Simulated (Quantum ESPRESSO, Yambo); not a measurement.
# Beyond one shot: WSeS (2H monolayer (Janus)), part 2 of 2

Aim: iterate the self-energy on WSeS (2H monolayer (Janus)) and follow the gap from cycle to cycle.

Quantum ESPRESSO 7.5 and Yambo 5.3.0; PBE and many-body steps on it, plane waves. Known limits of the many-body steps: not at the basis limit; no spin-orbit coupling.

So far. Step 2 (Empty states on the mesh, 9×9×1 mesh, 90 bands): On this mesh the gap is 1.695 eV. Step 4 (G0W0): The gap on the mesh goes from 1.70 eV to 2.69 eV, a correction of +0.99 eV.

### Step 5. evGW0, cycle 1

This step: evGW0 on PBE, plane waves, norm-conserving pseudopotentials.

The input, gw2.in:

```
HF_and_locXC
gw0
dyson
ppa
em1d
rim_cut
rim_w
RandQpts= 3000000
RandGvec= 100 RL
CUTGeo= "slab z"
RandGvecW= 9 RL
EXXRLvcs= 104 Ry
VXCRLvcs= 416 Ry
Chimod= "HARTREE"
% BndsRnXp
 1 | 90 |
%
NGsBlkXp= 8 Ry
% LongDrXp
 1 | 1 | 0 |
%
% GbndRnge
 1 | 90 |
%
DysSolver= "n"
ExtendOut
PPAPntXp= 27.21138 eV
% QPkrange
 1 | 12 | 16 | 27 |
%
GfnQPdb= "E < ./gw1/ndb.QP"
```

Started as:

```bash
> OMP_NUM_THREADS=1 mpirun -n 4 yambo -F gw2.in -J gw2,gw1_W -C gw2 > gw2.log
```

Log:

```text
 Yambo, version 5.3.0

 [02] CORE Variables Setup
 =========================

  [... cell, symmetries and grids as in the set-up ...]

  [02.05] Energies & Occupations
  ==============================

  [X] === General ===
  [X] Electronic Temperature                        :  0.000000  0.000000 [eV K]
  [X] Bosonic    Temperature                        :  0.000000  0.000000 [eV K]
  [X] Finite Temperature mode                       : no
  [X] El. density                                   :  0.30013E+24 [cm-3]
  [X] Fermi Level                                   :  1.528942 [eV]

  [X] === Gaps and Widths ===
  [X] Conduction Band Min                           :  1.695091 [eV]
  [X] Valence Band Max                              :  0.000000 [eV]
  [X] Filled Bands                                  :  22
  [X] Empty Bands                                   :   23   90
  [X] Direct Gap                                    :  1.695091 [eV]
  [X] Direct Gap localized at k                     :  12
  [X] Indirect Gap                                  :  1.695091 [eV]
  [X] Indirect Gap between kpts                     :  12  12
  [X] Last valence band width                       :  1.114507 [eV]
  [X] 1st conduction band width                     :  1.200672 [eV]

 [03] Transferred momenta grid and indexing
 ==========================================

 IBZ Q-points                                      :  12
 BZ  Q-points                                      :   81

 K/Q-points units:
 rlu = crystal or reduced units; cc = cartesian coordinates; iku = interal k-units

 Q [ 1]         [rlu]:  0.000000  0.000000  0.000000
 Q [ 2]         [rlu]: -0.14107E-16  0.11111       0.0000
 Q [ 3]         [rlu]: -0.28213E-16  0.22222       0.0000
[...]
[G+QP] Direct Gap localized at k                  :  12
  [G+QP] Indirect Gap                               :  2.687525 [eV]
  [G+QP] Indirect Gap between kpts                  :  12   7
  [G+QP] Last valence band width                    :  1.320917 [eV]
  [G+QP] 1st conduction band width                  :  1.057844 [eV]

  [coarse-grid] Minimum Bare Gap        [ev]:  1.695091
  [coarse-grid] Minimum Gap Correction  [ev]:  0.992434

  Eqp @ K [ 1]
  -226.8669 -160.8908 -160.8908 -160.8422  -80.9478  -52.0548  -52.0548  -52.0125
  -52.01250 -51.99751 -41.93539 -41.79053 -41.79053 -16.25549 -14.64195  -6.97524
  -2.931913 -2.932000 -2.974536 -1.363902 -1.363764 -0.212152  3.745369  3.745230
[...]
Eqp @ K [ 2]
[...]
Eqp @ K [ 3]
[...]
Eqp @ K [ 8]
[...]
Eqp @ K [ 9]
[...]
[... 9 further rows ...]
   10.72468  10.76352  11.10634  11.15385  11.36067  11.71718  11.89773  12.36490
   12.57319  12.92692  13.25730  13.29368  13.30792  14.73376  15.10388  15.67936

 [08] Dipoles
 ============

  [08.01] Setup: observables and procedures
  =========================================

 [09] Dynamic Dielectric Matrix (PPA)
 ====================================

  Sc/G bands                                       :    1   90
  Sc/G damping                                     :  0.100000 ev
  Sc bands terminator                              : no
  Sx RL components                                 :  17607

  QP @ state[ 1 ] K range                          :   1  12
  QP @ state[ 1 ] b range                          :  16  27
  GF energies kind                                 : Perdew, Burke & Ernzerhof(X)+Perdew, Burke & Ernzerhof(C)+ E < ./gw1/ndb.QP + @E Fit
  GF WF`s kind                                     : Perdew, Burke & Ernzerhof(X)+Perdew, Burke & Ernzerhof(C)
  Xs energies kind                                 : Perdew, Burke & Ernzerhof(X)+Perdew, Burke & Ernzerhof(C)
  Xs WF`s kind                                     : Perdew, Burke & Ernzerhof(X)+Perdew, Burke & Ernzerhof(C)

 [16] Game Over & Game summary
```

This step gave:

```
quasiparticle gap on the mesh                         : 2.792 eV
gap of the density functional on the mesh             : 1.695 eV
k of the valence top                                  : 0.3333, 0.3333, 0
k of the conduction bottom                            : 0.1111, 0.2222, 0
least direct quasiparticle gap on the computed points : 2.815 eV
Z at the valence top                                  : 0.7686
Z at the conduction bottom                            : 0.7855
```

Against G0W0 in Yambo (9×9×1 mesh, 90 bands, screening to 108.8 eV, Godby-Needs plasmon pole), the gap moves by +0.104 eV.

The program's own table gives 2.962 eV, which is too large where the input levels are shifted: this version takes Σc at the unshifted level E₀, yet steps from the shifted one. The value above is the Newton step from E₀, E₀ + Z(Σc + Σx − Vxc), rebuilt from the printed columns.

### Step 6. evGW0, cycle 2

The corrected levels of the last cycle go back in.

gw3.in, as its differences from gw2.in of step 5:

```diff
@@ -30,2 +30,2 @@
 %
-GfnQPdb= "E < ./gw1/ndb.QP"
+GfnQPdb= "E < ./gw2_fix/ndb.QP"
```

Started as:

```bash
> OMP_NUM_THREADS=1 mpirun -n 4 yambo -F gw3.in -J gw3,gw1_W -C gw3 > gw3.log
```

Log:

```text
 Yambo, version 5.3.0

 [02] CORE Variables Setup
 =========================

  [... cell, symmetries and grids as in the set-up ...]

  [02.05] Energies & Occupations
  ==============================

  [X] === General ===
  [X] Electronic Temperature                        :  0.000000  0.000000 [eV K]
  [X] Bosonic    Temperature                        :  0.000000  0.000000 [eV K]
  [X] Finite Temperature mode                       : no
  [X] El. density                                   :  0.30013E+24 [cm-3]
[...]
Sx RL components                                 :  17607

  QP @ state[ 1 ] K range                          :   1  12
  QP @ state[ 1 ] b range                          :  16  27
  GF energies kind                                 : Perdew, Burke & Ernzerhof(X)+Perdew, Burke & Ernzerhof(C)+ E < ./gw1/ndb.QP + @E Fit+ E < ./gw2_fix/
  GF WF`s kind                                     : Perdew, Burke & Ernzerhof(X)+Perdew, Burke & Ernzerhof(C)
  Xs energies kind                                 : Perdew, Burke & Ernzerhof(X)+Perdew, Burke & Ernzerhof(C)
  Xs WF`s kind                                     : Perdew, Burke & Ernzerhof(X)+Perdew, Burke & Ernzerhof(C)

 [16] Game Over & Game summary
```

This step gave:

```
quasiparticle gap on the mesh                         : 2.805 eV
gap of the density functional on the mesh             : 1.695 eV
k of the valence top                                  : 0.3333, 0.3333, 0
k of the conduction bottom                            : 0.1111, 0.2222, 0
least direct quasiparticle gap on the computed points : 2.831 eV
```

Against the cycle before, the gap moves by +0.013 eV.

The program's own table gives 2.996 eV, which is too large where the input levels are shifted: this version takes Σc at the unshifted level E₀, yet steps from the shifted one. The value above is the Newton step from E₀, E₀ + Z(Σc + Σx − Vxc), rebuilt from the printed columns.

### Step 7. The runs together

```tsv
run	mesh	bands	screening cutoff (eV)	DFT gap (eV)	gap on the mesh (eV)	direct (eV)
G0W0	9×9×1	90	108.8	1.695	2.688	2.691
evGW0, cycle 1	9×9×1	90	108.8	1.695	2.792	2.815
evGW0, cycle 2	9×9×1	90	108.8	1.695	2.805	2.831
```

### Step 8. What came out

| Property | Result |
| --- | --- |
| G0W0 | 2.688 eV |
| evGW0, cycle 1 | 2.792 eV |
| evGW0, cycle 2 | 2.805 eV |
| known limits | not at the basis limit; no spin-orbit coupling |

evGW0 ends at 2.80 eV, +0.12 eV from G0W0, after 2 cycles; the last moved the gap by 0.013 eV. Against experiment, by evGW0, cycle 2: the direct gap of 2.83 eV lies +0.99 eV from the measured 1.84 eV (exciton, 300 K, 2024). An exciton line or allowed optical edge lies below the quasiparticle gap by the binding energy; a forbidden edge can push the onset above it. The computed sheet is free-standing; a substrate or cover screens it further and lowers both gap and binding, while the exciton line moves little. These are gaps on the mesh, at modest bands and cutoff. The calculation has static nuclei and no excitons; a measured gap holds zero-point and thermal motion, which mostly lowers it. With atoms this heavy the missing spin-orbit coupling can matter too. Bands and cutoff are finite, so the gap is not at the basis limit. The miss can reach some tenths of an eV and take either sign; the mesh is an error of its own.

[Paths, hosts, dates, memory and timing lines, banners, echoed tables and standing remarks are left out of the program output.]

[Logs are printed without paths, hosts, clocks, repeated set-up lines and the standing remarks that a program may print on its own settings, such as how far it seeks lower states.]

[Runs of the session that timed out or met a known fault of the program may be left out.]

[Hosts, paths, dates, database ids (printed as entryN), source tags and the programs' standing remarks are cut or masked in the printed files.]
